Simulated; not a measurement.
# 1T-SnS2 bilayer (AB) in a perpendicular field, part 4 of 4

What dipole does a perpendicular field induce in the 1T-SnS2 bilayer (AB), and does the gap follow? A positive field points along +c.

Plane-wave DFT, PBE-D3(BJ), built-in PAW (the session's first sound run).

So far. Step 11 (Relaxing in the field, field -0.1 V/Å): The dipole is -0.0630 e·Å, and the gap on the mesh 1.317 eV. Step 12 (Response, atoms relaxed): The induced dipole is that of a conductor 9.80 Å thick.

## (13) With spin-orbit coupling, k-mesh 12×12×1 (continued)

Level of this step: plane-wave DFT, PBE, fully relativistic PAW with spin-orbit coupling.

The electronic bands at the labelled points (eV, zero at the Fermi level of the run, which the smearing sets inside the gap):

```tsv
point	band 49	band 50	band 51	band 52	band 53	band 54	band 55	band 56
Γ	-0.85	-0.85	-0.81	-0.81	1.48	1.48	2.10	2.10
halfway	-0.90	-0.90	-0.77	-0.77	1.75	1.75	1.90	1.90
M	-1.00	-1.00	-0.94	-0.94	0.62	0.62	1.02	1.02
halfway	-1.28	-1.28	-1.02	-1.02	1.41	1.41	1.76	1.76
K	-1.45	-1.45	-1.30	-1.30	1.94	1.94	1.94	1.94
halfway	-1.32	-1.32	-0.77	-0.77	2.03	2.03	2.22	2.22
Γ	-0.85	-0.85	-0.81	-0.81	1.48	1.48	2.10	2.10
```

The gap is 1.35 eV, with the valence edge 6.74 eV and the conduction edge 5.39 eV under the upper vacuum level.

## (14) With spin-orbit coupling, k-mesh 12×12×1, field 0.1 V/Å

The same in a field along the normal.

Contents of input.yaml:

```yaml
crystal:
  lattice:
    - [3.6659147724, 0.0, 0.0]
    - [-1.8329573862, 3.174775321, 0.0]
    - [0.0, 0.0, 26.9044185409]
  atoms:
    - { symbol: S, position: [0.6666666667, 0.3333333333, 0.3345175435] }
    - { symbol: Sn, position: [0.0, 0.0, 0.389608889] }
    - { symbol: S, position: [0.3333333333, 0.6666666667, 0.4445989288] }
    - { symbol: S, position: [0.0, 0.0, 0.5554010712] }
    - { symbol: Sn, position: [0.3333333333, 0.6666666667, 0.610391111] }
    - { symbol: S, position: [0.6666666667, 0.3333333333, 0.6654824565] }
kpoints:
  mp_grid: { grid: [12, 12, 1] }
  band_path: { path: [[0, 0, 0], [0.12, 0, 0]], npoints: 24 }
hamiltonian:
  xc: pbe
  pseudopotentials: { kind: paw_fr }
magnetization:
  noncollinear: true
  spin_orbit: true
scf:
  occupations: { method: fermi_dirac, width: 0.05 }
  convergence: { dr2_threshold: 1.0e-09 }
efield:
  axis: 3
  dipole_correction: true
  ramp_position: 0.97
  ramp_width: 0.06
  amplitude: 0.1
output:
  write_potential: true
  write_density: true
  volumetric_format: npy
```

Run with:

```sh
dft run input.yaml --threads 4 --pin off --max-ram 6144MiB --backend cpu --events-out ev --progress --plain --runs-dir out
```

Numbers of over 12 decimals in the logs are rounded to 6 here.

Log:

```text
[...]
Crystal: 6 atoms, lattice volume = 313.126 Å³
Basis set: ecut = 420 eV, 6089 PW (Γ)
Bands: 64, of which v1, the nominal top of the filled ones, is band 52 counted from 1 (51 counted from 0)
Symmetry: 6 space group operations + 6 with time reversal
k-points: 19 of 144 (time reversal used)
[...]
k-point 1: bands = [... 48 lower, -1.1819, -1.1813, -1.0485, -1.0480, 1.5065, 1.5077, 1.9449, 1.9463, ... 8 higher]
  k-point 2: bands = [... 48 lower, -1.1729, -1.1720, -1.0230, -1.0225, 1.8067, 1.8078, 1.9417, 1.9438, ... 8 higher]
  k-point 18: bands = [... 48 lower, -1.7327, -1.7205, -1.6081, -1.6034, 1.5612, 1.5632, 1.6714, 1.6734, ... 8 higher]
[key lines of the parts left out:]
SCF converged after 12 iterations
Magnetization: |M| = 0.0000 μB,  M = (+0.0000, +0.0000, +0.0000) μB
Free energy (F): -15663.192199 eV
Fermi energy:    -0.320214 eV
Dipole field:    D = 0.035747 V/Å  (p = 0.061858 e·Å, saw-weighted, corrected)
```

Wall time 75 s (4 threads of Arm Neoverse V1, shared host); peak memory 2 GiB; 4.9 min of CPU time.

Numbers from this step:

* dipole along the normal: 0.06186 e·Å
* gap along the path: 2.176 eV
* smallest direct gap along the path: 2.250 eV
* gap, the smaller of path and mesh: 1.315 eV

The dipole is 0.0619 e·Å, and the gap 1.315 eV.

## (15) A changed input

This step: plane-wave DFT, PBE-D3(BJ), built-in PAW.

A run with a changed input: it repeats the earlier run at 0.05 V/Å with efield.dipole_correction from true to false.

input.yaml, the sections that differ from step 14:

```yaml
kpoints:
  mp_grid: { grid: [18, 18, 1] }
  band_path:
    path: [[0, 0, 0], [0.5, 0, 0], [0.33333333, 0.33333333, 0], [0, 0, 0]]
    npoints: 16
hamiltonian:
  xc: pbe
  dispersion: d3bj
scf:
  occupations: { method: fermi_dirac, width: 0.05 }
  convergence: { dr2_threshold: 1.0e-10 }
efield:
  axis: 3
  dipole_correction: false
  ramp_position: 0.97
  ramp_width: 0.06
  amplitude: 0.05
# crystal, output: as in step 14
# magnetization: removed
```

Log:

```text
[...]
Crystal: 6 atoms, lattice volume = 313.126 Å³
Basis set: ecut = 420 eV, 6089 PW (Γ)
Bands: 32, of which v1, the nominal top of the filled ones, is band 26 counted from 1 (25 counted from 0)
Symmetry: 6 space group operations
k-points: 37 of 324 (time reversal used)
[...]
SCF iter   1: F=—  HF=-15660.549396 eV  |F-HF|=—  |Δ(HF+E_count)|=         —  Δρ=1.38e-3  dr2=4.35e-2  ethr=1.77e-3  p=-0.000 e·Å  V_vac-E_F(+/−)=6.44/5.22 eV  ⟨swp⟩=12.1  Hψ=7539  notcnv=0
[...]
SCF iter  11: F=-15660.541869 eV  HF=-15660.541869 eV  |F-HF|=7.28e-12  |Δ(HF+E_count)|=  1.86e-10  Δρ=7.35e-8  dr2=2.01e-11  ethr=1.00e-12  p=0.048 e·Å  V_vac-E_F(+/−)=6.57/5.42 eV  ⟨swp⟩=9.9  Hψ=3451  notcnv=0
SCF 1 converged in 11 iterations: F = -15660.541869 eV  dr2 = 2.01e-11
[...]
SCF converged after 11 iterations
Free energy (F): -15660.541869 eV
[...]
Internal energy: -15660.541869 eV  (E = F + TS)
E sigma→0 (E₀):  -15660.541869 eV
Entropy (-TS):   -0.000000 eV (-0.000 meV/atom)
Fermi energy:    -0.319109 eV
Dipole field:    D = 0.027811 V/Å  (p = 0.048126 e·Å, saw-weighted)
Work function:   not extracted (applied field tilts the vacuum); planar V_es + V_field profile in the machine report
[...]
--- Band table (eV; the first three rows and the last of 37) ---
  k-point 0: bands = [... 22 lower, -1.2375, -1.2375, -1.1332, -1.1332, 1.1495, 1.7771, 2.7021, 2.8280, ... 2 higher]
  k-point 1: bands = [... 22 lower, -1.3581, -1.2482, -1.1991, -1.0894, 1.3331, 1.8659, 2.8986, 3.0264, ... 2 higher]
  k-point 2: bands = [... 22 lower, -1.6440, -1.3257, -1.1605, -1.0400, 1.6721, 1.9890, 3.2897, 3.4447, ... 2 higher]
  k-point 36: bands = [... 22 lower, -1.8642, -1.8141, -1.7374, -1.6116, 1.5714, 1.6572, 4.5910, 4.9778, ... 2 higher]
```

Elapsed: 19 s, on 4 threads; peak memory 0.73 GiB; 73 s of CPU time.

```tsv
quantity	this run	earlier run	difference
dipole along the normal (e·Å)	0.04813	0.03092	0.017
gap along the path (eV)	1.322	1.334	-0.012
smallest direct gap along the path (eV)	1.555	1.564	-0.0091
```

With the dipole correction off, the periodic images add a field of their own to the typed one.

What moves beyond 0.01 in its unit (for the dipole 0.5 % and 5e-5 e·Å): dipole along the normal (+0.0172 e·Å) and gap along the path (-0.0119 eV).

These numbers are not those of the isolated slab.

## (16) What came out

- gap without field: 1.34 eV
- ionisation energy, upper face: 6.74 eV
- electron affinity, upper face: 5.40 eV
- equivalent conductor thickness, atoms held: 9.62 Å
- equivalent conductor thickness, atoms relaxed: 9.80 Å

In words: The induced dipole equals that of a perfect conductor 9.62 Å thick, while the outer atoms lie 8.90 Å apart; an out-of-plane ε follows only once a thickness t is chosen, by 1 − 1/ε = 9.62 Å / t. The gap goes from 1.34 eV to 1.16 eV at 0.3 V/Å. Letting the atoms follow the field adds 0.19 Å to the equivalent conductor thickness: the ionic part of the response. Semilocal functionals give gaps that are too small, and excitons are not included. The field series itself is without spin-orbit coupling.

[Logs are printed without paths, hosts, clocks, repeated set-up lines and the standing remarks that a program may print on its own settings, such as how far it seeks lower states.]

[Hosts, paths, dates, database ids (printed as entryN), source tags and the programs' standing remarks are cut or masked in the printed files.]

[Maps of the electrostatic potential energy from the program leave out the sawtooth potential of an applied field or a dipole correction, so their vacuum need not be flat; planar profiles and work functions include it.]
